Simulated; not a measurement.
# Calculated records

```cif
data_bate
_symmetry_space_group_name_H-M 'P6_3/mmc'
_symmetry_Int_Tables_number 194
_cell_length_a 5.8805
_cell_length_b 5.8805
_cell_length_c 6.8838
_cell_angle_alpha 90.000
_cell_angle_beta 90.000
_cell_angle_gamma 120.000
_cell_volume 206.15
loop_
_atom_site_label
_atom_site_type_symbol
_atom_site_symmetry_multiplicity
_atom_site_Wyckoff_symbol
_atom_site_fract_x
_atom_site_fract_y
_atom_site_fract_z
_atom_site_occupancy
Ba1 Ba 2 d 0.33333 0.66667 0.75000 1
Te1 Te 2 c 0.33333 0.66667 0.25000 1
_calc_subject 'BaTe (model cell, started as wurtzite): relaxing the cell for a phonon run'
_calc_method 'DFT PBEsol, scalar-relativistic, plane waves, PAW; PAW set soft_1'
_calc_program 'unnamed code'
_calc_settings_of_one_run 'cutoff 420 eV, 8×8×6 k-mesh, fixed occupations, PAW set soft 1'
_calc_cost '5 runs, 61 s in all on 4 threads of Arm Neoverse V2, shared host (the runs of this entry)'
_calc_notes 'The structure was built from a prototype and need not be the compound’s stable phase. The program’s warnings: structure snapped to symmetry. The relaxed cell left the space group of the starting entry, even within 0.1 Å, so it may not be the phase that the entry, or a measurement on it, describes. Spin-orbit coupling is left out, which can matter for the heavy elements here. The PAW files were made for PBE and serve the other functionals too. The starting cell was built on a prototype and not taken from a measurement, so the phase need not exist.'
_calc_space_group_after_relaxation_within_0p01_a 'P6_3/mmc'
_calc_lattice_constant_a '5.881 Å'
_calc_lattice_constant_b '5.881 Å'
_calc_lattice_constant_c '6.884 Å'
_calc_volume_per_atom '51.5 Å³'
_calc_gap_on_the_k_mesh '1.84 eV'
```

[Logs are printed without paths, hosts, clocks, repeated set-up lines and the standing remarks that a program may print on its own settings, such as how far it seeks lower states.]

[Hosts, paths, dates, database ids (printed as entryN), source tags and the programs' standing remarks are cut or masked in the printed files.]
